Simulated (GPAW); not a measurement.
## How all numerical settings together moves the magnetism of 1 ML Fe on Re(0001), fcc site, 1 substrate layers

Wanted: the cheapest choice of all numerical settings together that holds the magnetic results of 1 ML Fe on Re(0001), fcc site, 1 substrate layers.

Calculated with GPAW 26.7.0; PBE; plane waves with GPAW's PAW setups, scalar-relativistic.

### 1. Set-up

The cell holds 2 atoms: 1 Re and 1 Fe. Its edges and angles: a = 2.761 Å, b = 2.761 Å, c = 16.105 Å, α = 90.0°, β = 90.0°, γ = 120.0°. pseudomorphic film on the substrate's lattice, hard-sphere layer spacings, unrelaxed, 14 A of vacuum. Vacuum lies along c.

### 2. Rung 1 (280 eV, mesh 6×6×1), start ferro +

Several settings change at once from rung to rung, from a quick look to a careful run; the headings and inputs name them.

order1.py reads:

```python
import json
import numpy as np
from ase import Atoms
from ase.parallel import paropen, parprint
from gpaw import GPAW

atoms = Atoms(['Re', 'Fe'],
    cell=[[2.7608, 0.0, 0.0],
         [-1.3804, 2.390923, 0.0],
         [0.0, 0.0, 16.105004]],
    scaled_positions=[[0.0, 0.0, 0.434648],
         [0.666667, 0.333333, 0.565352]],
    pbc=True,
    magmoms=[0.0, 2.8])
atoms.calc = GPAW(mode={'name': 'pw', 'ecut': 280},
    xc='PBE',
    kpts={'size': (6, 6, 1), 'gamma': True},
    occupations={'name': 'fermi-dirac', 'width': 0.2},
    convergence={'density': 0.0001, 'energy': 1e-05},
    maxiter=200,
    symmetry={'tolerance': 1e-4},
    txt='order1.txt')
e = atoms.get_potential_energy(force_consistent=True)
res = {'free_energy': e, 'energy_sigma0': atoms.get_potential_energy(), 'fermi_energy': atoms.calc.get_fermi_level()}
res['moments'] = atoms.get_magnetic_moments().tolist()
res['total'] = atoms.get_magnetic_moment()
parprint('site moments (muB):', np.round(res['moments'], 3))
parprint(f"total moment: {res['total']:.3f} muB")
parprint(f'free energy: {e:.6f} eV')
atoms.calc.write('order1.gpw')
with paropen('results.json', 'w') as f:
    json.dump(res, f)
```

The run is started by

```sh
$ OMP_NUM_THREADS=1 mpirun -n 2 gpaw python order1.py > order1.log
```

Numbers of over 12 decimals in the logs are rounded to 6 here.

What it wrote:

```text
site moments (muB): [-0.359  2.336]
total moment: 1.995 muB
free energy: -17.886720 eV

--- order1.txt ---
Input parameters:
  mode=PW(ecut=280),
  convergence={'density': 0.0001, 'energy': 1e-05},
  kpts=MonkhorstPack(size=(6, 6, 1), gamma=True),
  maxiter=200,
  occupations=Occupations(name='fermi-dirac', width=0.2),
  symmetry=Symmetry(tolerance=0.0001),
  xc=XC(name='PBE')

Diagonalizing LCAO Hamiltonian
Converting LCAO to pw mode

           Fe

       Re

Atoms  # Å, Bohr magnetons
|   | symbol |        x |        y |        z |    initial magnetic moments |
|---|--------|----------|----------|----------|-----------------------------|
| 0 |     Re | 0.000000 | 0.000000 | 7.000008 | ( 0.0000,  0.0000,  0.0000) |
| 1 |     Fe | 1.380401 | 0.796974 | 9.104996 | ( 0.0000,  0.0000,  2.8000) |

Unit cell  # Å
| periodic |         x |        y |         z |   lengths |     angles |
|----------|-----------|----------|-----------|-----------|------------|
|      yes |  2.760800 | 0.000000 |  0.000000 |  2.760800 |  90.000000 |
|      yes | -1.380400 | 2.390923 |  0.000000 |  2.760800 |  90.000000 |
|      yes |  0.000000 | 0.000000 | 16.105004 | 16.105004 | 119.999999 |

Number of symmetries: 6

BZ-sampling:
  Number of BZ points: 36
  Number of IBZ points: 7

  Monkhorst-Pack size: [6, 6, 1]
  Monkhorst-Pack shift: [0.083333, 0.083333, 0.0]

Plane wave coefficients: 1138
Cutoff: 280.0 eV

Spin-components: 2 (collinear spins)
Bands:           19
Projectors:      12
Spin-degeneracy: 1
Datatype:        complex128

Parallelization:
  kpt:    2
  domain: 1
  band:   1

Density:
  Valence electrons: 21.0
  Components: 2
  Grid points: [12 12 63]
  Charge: 0.0  # |e|

Potential:
  Grid points: [12 12 63]

[... setups left out ...]
Reference energy: -488307.010116  # eV

eigensolver:
  PPCG
  Converge bands: occupied
  niter=2

density mixing:
  MSR1-Mixer
  Pratt-step length: 0.05
  Maximum mixing coefficient: 0.75
  Old densities: 10
  SVD Regularization: 0.005
  Good broyden scale: 1.0
  Trust region scale: 1.0
  Backstep threshold: 4.0
  History deletion threshold: 6.0
  Fourier metric: weight=20.0, sigma=0.015

occupation numbers:
  Fermi-Dirac:
    width: 0.2000  # eV

poisson solver:
  ecut: 2240.0  # eV

xc functional:
  name: PBE with 2 nearest neighbor stencil

convergence criteria:
- Maximum integral of absolute [dens]ity change: 0.0001 electrons / valence electron
- Maximum [total energy] change in last 3 cyles: 1e-05 eV / valence electron
- Maximum integral of absolute [eigenst]ate change: 4e-08 eV^2 / valence electron
maximum number of iterations: 200

SCF iterations
|iter     |      energy | eigst |  dens |  magmom |
|---------|-------------|-------|-------|---------|
|iter:   1|       0s |  -18.768991 | +0.15 |       |  +2.8035|
|iter:   2|       0s |  -18.410102 | -1.36 | -0.75 |  +2.7501|
|iter:   3|       1s |  -18.076671 | -2.14 | -0.97 |  +2.7532|
|iter:   4|       1s |  -17.721427 | -1.51 | -1.03 |  +2.6805|
|iter:   5|       2s |  -17.632866 | -1.80 | -1.13 |  +2.5979|
|iter:   6|       2s |  -17.616816 | -2.05 | -1.30 |  +2.4546|
|iter:   7|       2s |  -17.622715 | -2.78 | -1.54 |  +2.3867|
|iter:   8|       3s |  -17.635774 | -3.14 | -1.61 |  +2.2831|
|iter:   9|       3s |  -17.648536 | -3.19 | -1.84 |  +2.1359|
|iter:  10|       4s |  -17.651143 | -3.92 | -2.22 |  +2.0845|
|iter:  11|       4s |  -17.652858 | -4.29 | -2.48 |  +2.0362|
|iter:  12|       4s |  -17.654017 | -4.99 | -2.85 |  +2.0037|
|iter:  13|       5s |  -17.654130 | -5.86 | -3.42 |  +1.9988|
|iter:  14|       5s |  -17.654149c| -6.44 | -3.63 |  +1.9965|
|iter:  15|       5s |  -17.654131c| -6.81 | -3.96 |  +1.9951|
|iter:  16|       6s |  -17.654112c| -7.71c| -4.31c|  +1.9953|

Converged in 16 steps
Energy contributions relative to reference atoms: (reference = -488307.010116)

Energy contributions:
  Kinetic:          -3.084211
  Coulomb:           0.414527
  Zero:              0.529875
  External:          0.000000
  Xc:              -15.281694
  Entropy:          -0.465216
  Spinorbit:         0.000000
  ----------------------------
  Free energy:     -17.886720
  Extrapolated:    -17.654112

dipole moment: (-2.588969, -9.478134, 0.047625)  # |e|*Ang

Total magnetic moment: (0.000000, 0.000000, 1.995250)

Local magnetic moments
|        x |        y |         z |
|----------|----------|-----------|
| 0.000000 | 0.000000 | -0.359227 |  # Re   0
| 0.000000 | 0.000000 |  2.335579 |  # Fe   1

Fermi level: -0.392
Eigenvalues  # (at kpt = [0.000, 0.000, 0.000])
| band index |      eig [eV] | occ [0-1] |      eig [eV] | occ [0-1] |
|------------|---------------|-----------|---------------|-----------|
|          0 |       -42.278 |     1.000 |       -42.544 |     1.000 |
|        ... |               |           |               |           |
|          4 |        -5.621 |     1.000 |        -5.353 |     1.000 |
|          5 |        -2.663 |     1.000 |        -1.722 |     0.999 |
|          6 |        -2.584 |     1.000 |        -1.623 |     0.998 |
|          7 |        -2.584 |     1.000 |        -1.623 |     0.998 |
|          8 |        -2.123 |     1.000 |        -0.597 |     0.736 |
|          9 |        -2.123 |     1.000 |        -0.508 |     0.642 |
|         10 |        -1.637 |     0.998 |        -0.508 |     0.642 |
|         11 |        -0.926 |     0.935 |         0.235 |     0.042 |
|         12 |        -0.926 |     0.935 |         0.578 |     0.008 |
|         13 |         0.167 |     0.058 |         0.578 |     0.008 |
|         14 |         1.912 |     0.000 |         1.848 |     0.000 |
|         15 |         1.912 |     0.000 |         1.848 |     0.000 |
|         16 |         4.063 |     0.000 |         4.105 |     0.000 |
|         17 |         4.433 |     0.000 |         4.516 |     0.000 |
|         18 |         6.079 |     0.000 |         6.142 |     0.000 |

No gap
No difference between direct/indirect transitions
```

It took 9.1 s on 2 MPI ranks of Arm Neoverse V1, shared host; peak memory 0.34 GiB; 18 s of CPU time.

Read from the output:

* magnetization: 1.995 μB
* final state: ferromagnetic
* largest moment: 2.336 μB

After 16 cycles the largest moment stands at 2.34 μB.

### 3. Rung 1 (280 eV, mesh 6×3×1), start antiferro q=(0,1/2,0) +-

The second start gives the energy difference between the two end states, the quantity that is followed up the ladder. Its q is in fractions of the reciprocal vectors of the first run's cell.

order2.py reads:

```python
import json
import numpy as np
from ase import Atoms
from ase.parallel import paropen, parprint
from gpaw import GPAW

atoms = Atoms(['Re', 'Re', 'Fe', 'Fe'],
    cell=[[2.7608, 0.0, 0.0],
         [-2.7608, 4.781846, 0.0],
         [0.0, 0.0, 16.105004]],
    scaled_positions=[[0.0, 0.0, 0.434648],
         [0.0, 0.5, 0.434648],
         [0.666667, 0.1666665, 0.565352],
         [0.666667, 0.6666665, 0.565352]],
    pbc=True,
    magmoms=[0.0, 0.0, 2.8, -2.8])
atoms.calc = GPAW(mode={'name': 'pw', 'ecut': 280},
    xc='PBE',
    kpts={'size': (6, 3, 1), 'gamma': True},
    occupations={'name': 'fermi-dirac', 'width': 0.2},
    convergence={'density': 0.0001, 'energy': 1e-05},
    maxiter=200,
    symmetry={'tolerance': 1e-4},
    txt='order2.txt')
e = atoms.get_potential_energy(force_consistent=True)
res = {'free_energy': e, 'energy_sigma0': atoms.get_potential_energy(), 'fermi_energy': atoms.calc.get_fermi_level()}
res['moments'] = atoms.get_magnetic_moments().tolist()
res['total'] = atoms.get_magnetic_moment()
parprint('site moments (muB):', np.round(res['moments'], 3))
parprint(f"total moment: {res['total']:.3f} muB")
parprint(f'free energy: {e:.6f} eV')
atoms.calc.write('order2.gpw')
with paropen('results.json', 'w') as f:
    json.dump(res, f)
```

The run is started by

```sh
$ OMP_NUM_THREADS=1 mpirun -n 2 gpaw python order2.py > order2.log
```

What it wrote:

```text
site moments (muB): [ 0.018 -0.018  2.402 -2.402]
total moment: -0.000 muB
free energy: -35.981666 eV

--- order2.txt ---
Input parameters:
  mode=PW(ecut=280),
  convergence={'density': 0.0001, 'energy': 1e-05},
  kpts=MonkhorstPack(size=(6, 3, 1), gamma=True),
  maxiter=200,
  occupations=Occupations(name='fermi-dirac', width=0.2),
  symmetry=Symmetry(tolerance=0.0001),
  xc=XC(name='PBE')

Diagonalizing LCAO Hamiltonian
Converting LCAO to pw mode

            Fe

               Fe
        Re

           Re

Atoms  # Å, Bohr magnetons
|   | symbol |         x |        y |        z |    initial magnetic moments |
|---|--------|-----------|----------|----------|-----------------------------|
| 0 |     Re |  0.000000 | 0.000000 | 7.000008 | ( 0.0000,  0.0000,  0.0000) |
| 1 |     Re | -1.380400 | 2.390923 | 7.000008 | ( 0.0000,  0.0000,  0.0000) |
| 2 |     Fe |  1.380401 | 0.796974 | 9.104996 | ( 0.0000,  0.0000,  2.8000) |
| 3 |     Fe |  0.000001 | 3.187897 | 9.104996 | ( 0.0000,  0.0000, -2.8000) |

Number of symmetries: 1

BZ-sampling:
  Number of BZ points: 18
  Number of IBZ points: 10

  Monkhorst-Pack size: [6, 3, 1]
  Monkhorst-Pack shift: [0.083333, 0.0, 0.0]

Plane wave coefficients: 2276
Cutoff: 280.0 eV

Spin-components: 2 (collinear spins)
Bands:           30
Projectors:      24
Spin-degeneracy: 1
Datatype:        complex128

Parallelization:
  kpt:    2
  domain: 1
  band:   1

Density:
  Valence electrons: 42.0
  Components: 2
  Grid points: [12 24 63]
  Charge: 0.0  # |e|

Potential:
  Grid points: [12 24 63]

[... setups left out ...]
Reference energy: -976614.020231  # eV

[...]
|iter:  19|      28s |  -35.597431c| -7.50c| -4.78c|  -0.0000|

Converged in 19 steps
Energy contributions relative to reference atoms: (reference = -976614.020231)

Energy contributions:
  Kinetic:          -8.873928
  Coulomb:           2.881454
  Zero:              1.064623
  External:          0.000000
  Xc:              -30.285346
  Entropy:          -0.768469
  Spinorbit:         0.000000
  ----------------------------
  Free energy:     -35.981666
  Extrapolated:    -35.597431

dipole moment: (-5.190739, -18.957461, 0.088437)  # |e|*Ang

Total magnetic moment: (0.000000, 0.000000, -0.000000)

Local magnetic moments
|        x |        y |         z |
|----------|----------|-----------|
| 0.000000 | 0.000000 |  0.017815 |  # Re   0
| 0.000000 | 0.000000 | -0.017816 |  # Re   1
| 0.000000 | 0.000000 |  2.402332 |  # Fe   2
| 0.000000 | 0.000000 | -2.402334 |  # Fe   3

Fermi level: -0.418
Eigenvalues  # (at kpt = [0.000, 0.000, 0.000])
| band index |      eig [eV] | occ [0-1] |      eig [eV] | occ [0-1] |
|------------|---------------|-----------|---------------|-----------|
|          0 |       -42.652 |     1.000 |       -42.652 |     1.000 |
|        ... |               |           |               |           |
|         12 |        -2.462 |     1.000 |        -2.462 |     1.000 |
|         13 |        -2.451 |     1.000 |        -2.451 |     1.000 |
|         14 |        -2.373 |     1.000 |        -2.373 |     1.000 |
|         15 |        -1.700 |     0.998 |        -1.700 |     0.998 |
[...]
|         25 |         1.184 |     0.000 |         1.184 |     0.000 |
|         26 |         1.672 |     0.000 |         1.672 |     0.000 |
|         27 |         1.810 |     0.000 |         1.810 |     0.000 |
|        ... |               |           |               |           |
|         29 |         3.121 |     0.000 |         3.121 |     0.000 |

No gap
No difference between direct/indirect transitions
```

The job ended after 33 s (2 MPI ranks; peak memory 0.42 GiB; 67 s of CPU time).

Spin moment in the augmentation sphere by atom:

```
atom  spin moment in the augmentation sphere (μB)
 Re1                                         0.02
 Re2                                        -0.02
 Fe3                                         2.40
 Fe4                                        -2.40
```

This step gave:

```
magnetization : 0 μB
final state   : antiferromagnetic
```

This start lies -104.1 meV a seeded atom from the first; its largest moment is 2.40 μB.

### 4. Rung 2 (380 eV, mesh 8×8×1), start ferro +

order1.py is the script of step 2 with these lines changed:

```diff
@@ -14,6 +14,6 @@
     magmoms=[0.0, 2.8])
-atoms.calc = GPAW(mode={'name': 'pw', 'ecut': 280},
+atoms.calc = GPAW(mode={'name': 'pw', 'ecut': 380},
     xc='PBE',
-    kpts={'size': (6, 6, 1), 'gamma': True},
-    occupations={'name': 'fermi-dirac', 'width': 0.2},
+    kpts={'size': (8, 8, 1), 'gamma': True},
+    occupations={'name': 'fermi-dirac', 'width': 0.15},
     convergence={'density': 0.0001, 'energy': 1e-05},
```

The run is started by

```sh
$ OMP_NUM_THREADS=1 mpirun -n 2 gpaw python order1.py > order1.log
```

What it wrote:

```text
site moments (muB): [-0.286  2.417]
total moment: 2.153 muB
free energy: -18.070045 eV

--- order1.txt ---
Input parameters:
  mode=PW(ecut=380),
  convergence={'density': 0.0001, 'energy': 1e-05},
  kpts=MonkhorstPack(size=(8, 8, 1), gamma=True),
  maxiter=200,
  occupations=Occupations(name='fermi-dirac', width=0.15),
  symmetry=Symmetry(tolerance=0.0001),
  xc=XC(name='PBE')

Diagonalizing LCAO Hamiltonian
[...]
|          6 |        -2.590 |     1.000 |        -1.594 |     1.000 |
|          7 |        -2.590 |     1.000 |        -1.594 |     1.000 |
[...]
|         15 |         1.907 |     0.000 |         1.887 |     0.000 |
|         16 |         4.080 |     0.000 |         4.118 |     0.000 |
|         17 |         4.426 |     0.000 |         4.516 |     0.000 |
|         18 |         6.075 |     0.000 |         6.135 |     0.000 |

No gap
No difference between direct/indirect transitions

[key lines of the parts left out:]
Free energy:     -18.070045
Converged in 16 steps
dipole moment: (-2.599638, -9.464296, 0.047796)  # |e|*Ang
Fermi level: -0.356
```

The job ended after 15 s (2 MPI ranks; peak memory 0.38 GiB).

This step gave:

- magnetization: 2.153 μB
- final state: ferromagnetic
- largest moment: 2.417 μB

The largest moment moves by +0.08 μB from rung 1, at 1.6 times its CPU time.

### 5. Rung 2 (380 eV, mesh 8×4×1), start antiferro q=(0,1/2,0) +-

order2.py is the script of step 3 with these lines changed:

```diff
@@ -16,6 +16,6 @@
     magmoms=[0.0, 0.0, 2.8, -2.8])
-atoms.calc = GPAW(mode={'name': 'pw', 'ecut': 280},
+atoms.calc = GPAW(mode={'name': 'pw', 'ecut': 380},
     xc='PBE',
-    kpts={'size': (6, 3, 1), 'gamma': True},
-    occupations={'name': 'fermi-dirac', 'width': 0.2},
+    kpts={'size': (8, 4, 1), 'gamma': True},
+    occupations={'name': 'fermi-dirac', 'width': 0.15},
     convergence={'density': 0.0001, 'energy': 1e-05},
```

The run is started by

```sh
$ OMP_NUM_THREADS=1 mpirun -n 2 gpaw python order2.py > order2.log
```

What it wrote:

```text
site moments (muB): [ 0.033 -0.033  2.429 -2.429]
total moment: 0.000 muB
free energy: -36.347351 eV

--- order2.txt ---
Input parameters:
  mode=PW(ecut=380),
  convergence={'density': 0.0001, 'energy': 1e-05},
  kpts=MonkhorstPack(size=(8, 4, 1), gamma=True),
  maxiter=200,
  occupations=Occupations(name='fermi-dirac', width=0.15),
  symmetry=Symmetry(tolerance=0.0001),
  xc=XC(name='PBE')

[...]
|         15 |        -1.723 |     1.000 |        -1.723 |     1.000 |
[...]
|         25 |         1.166 |     0.000 |         1.166 |     0.000 |
|         26 |         1.652 |     0.000 |         1.652 |     0.000 |
|         27 |         1.769 |     0.000 |         1.769 |     0.000 |
|        ... |               |           |               |           |
|         29 |         3.108 |     0.000 |         3.108 |     0.000 |

No gap
No difference between direct/indirect transitions

[key lines of the parts left out:]
Free energy:     -36.347351
Converged in 23 steps
dipole moment: (-5.211279, -18.942600, 0.086243)  # |e|*Ang
Fermi level: -0.416
```

Wall time 89 s (2 MPI ranks); peak memory 0.52 GiB.

Read from the output:

```yaml
magnetization: 0 μB
final_state: antiferromagnetic
largest_moment: 2.429 μB
```

This start lies -103.6 meV a seeded atom from the first, a change of +0.5 meV since rung 1; its largest moment is 2.43 μB.

### 6. Rung 3 (500 eV, mesh 10×10×1), start ferro +

order1.py is the script of step 4 with these lines changed:

```diff
@@ -14,6 +14,6 @@
     magmoms=[0.0, 2.8])
-atoms.calc = GPAW(mode={'name': 'pw', 'ecut': 380},
+atoms.calc = GPAW(mode={'name': 'pw', 'ecut': 500},
     xc='PBE',
-    kpts={'size': (8, 8, 1), 'gamma': True},
-    occupations={'name': 'fermi-dirac', 'width': 0.15},
+    kpts={'size': (10, 10, 1), 'gamma': True},
+    occupations={'name': 'fermi-dirac', 'width': 0.1},
     convergence={'density': 0.0001, 'energy': 1e-05},
```

The run is started by

```sh
$ OMP_NUM_THREADS=1 mpirun -n 2 gpaw python order1.py > order1.log
```

What it wrote:

```text
site moments (muB): [-0.293  2.449]
total moment: 2.187 muB
free energy: -18.179442 eV

--- order1.txt ---
Input parameters:
  mode=PW(ecut=500),
  convergence={'density': 0.0001, 'energy': 1e-05},
  kpts=MonkhorstPack(size=(10, 10, 1), gamma=True),
  maxiter=200,
  occupations=Occupations(name='fermi-dirac', width=0.1),
  symmetry=Symmetry(tolerance=0.0001),
  xc=XC(name='PBE')

Diagonalizing LCAO Hamiltonian
[...]
|          6 |        -2.552 |     1.000 |        -1.535 |     1.000 |
|          7 |        -2.552 |     1.000 |        -1.535 |     1.000 |
[...]
|         15 |         1.976 |     0.000 |         1.929 |     0.000 |
|         16 |         4.086 |     0.000 |         4.110 |     0.000 |
|         17 |         4.418 |     0.000 |         4.518 |     0.000 |
|         18 |         6.076 |     0.000 |         6.138 |     0.000 |

No gap
No difference between direct/indirect transitions

[key lines of the parts left out:]
Free energy:     -18.179442
Converged in 16 steps
dipole moment: (-2.608320, -9.464185, 0.049558)  # |e|*Ang
Fermi level: -0.315
```

The job ended after 22 s (2 MPI ranks; peak memory 0.42 GiB; 43 s of CPU time).

Numbers from this step:

```
magnetization  : 2.187 μB
final state    : ferromagnetic
largest moment : 2.449 μB
```

The largest moment moves by +0.03 μB from rung 2, at 1.5 times its CPU time.

### 7. Rung 3 (500 eV, mesh 10×5×1), start antiferro q=(0,1/2,0) +-

order2.py is the script of step 5 with these lines changed:

```diff
@@ -16,6 +16,6 @@
     magmoms=[0.0, 0.0, 2.8, -2.8])
-atoms.calc = GPAW(mode={'name': 'pw', 'ecut': 380},
+atoms.calc = GPAW(mode={'name': 'pw', 'ecut': 500},
     xc='PBE',
-    kpts={'size': (8, 4, 1), 'gamma': True},
-    occupations={'name': 'fermi-dirac', 'width': 0.15},
+    kpts={'size': (10, 5, 1), 'gamma': True},
+    occupations={'name': 'fermi-dirac', 'width': 0.1},
     convergence={'density': 0.0001, 'energy': 1e-05},
```

The run is started by

```sh
$ OMP_NUM_THREADS=1 mpirun -n 2 gpaw python order2.py > order2.log
```

What it wrote:

```text
site moments (muB): [ 0.058 -0.058  2.452 -2.452]
total moment: -0.000 muB
free energy: -36.598478 eV

--- order2.txt ---
Input parameters:
  mode=PW(ecut=500),
  convergence={'density': 0.0001, 'energy': 1e-05},
  kpts=MonkhorstPack(size=(10, 5, 1), gamma=True),
  maxiter=200,
  occupations=Occupations(name='fermi-dirac', width=0.1),
  symmetry=Symmetry(tolerance=0.0001),
  xc=XC(name='PBE')

[...]
|         15 |        -1.714 |     1.000 |        -1.714 |     1.000 |
[...]
|         25 |         1.169 |     0.000 |         1.169 |     0.000 |
|         26 |         1.661 |     0.000 |         1.661 |     0.000 |
|         27 |         1.781 |     0.000 |         1.781 |     0.000 |
|        ... |               |           |               |           |
|         29 |         3.116 |     0.000 |         3.116 |     0.000 |

No gap
No difference between direct/indirect transitions

[key lines of the parts left out:]
Free energy:     -36.598478
Converged in 19 steps
dipole moment: (-5.231037, -18.934282, 0.086420)  # |e|*Ang
Fermi level: -0.404
```

Wall time 2.4 min (2 MPI ranks); peak memory 0.64 GiB.

Read from the output:

```
magnetization  : 0 μB
final state    : antiferromagnetic
largest moment : 2.452 μB
```

This start lies -119.8 meV a seeded atom from the first, a change of -16.2 meV since rung 2; its largest moment is 2.45 μB.

(Continued in part 2 of 2.)

[Logs and program files are shortened in this print: banners, set-up blocks, solver, clock and traceback lines can be left out without a mark of their own.]

[Logs are printed without paths, hosts, clocks, repeated set-up lines and the standing remarks that a program may print on its own settings, such as how far it seeks lower states.]

[Hosts, paths, dates, database ids (printed as entryN), source tags and the programs' standing remarks are cut or masked in the printed files.]

[Where a cell is said to come from a database of computed structures, the database is the Materials Project.]
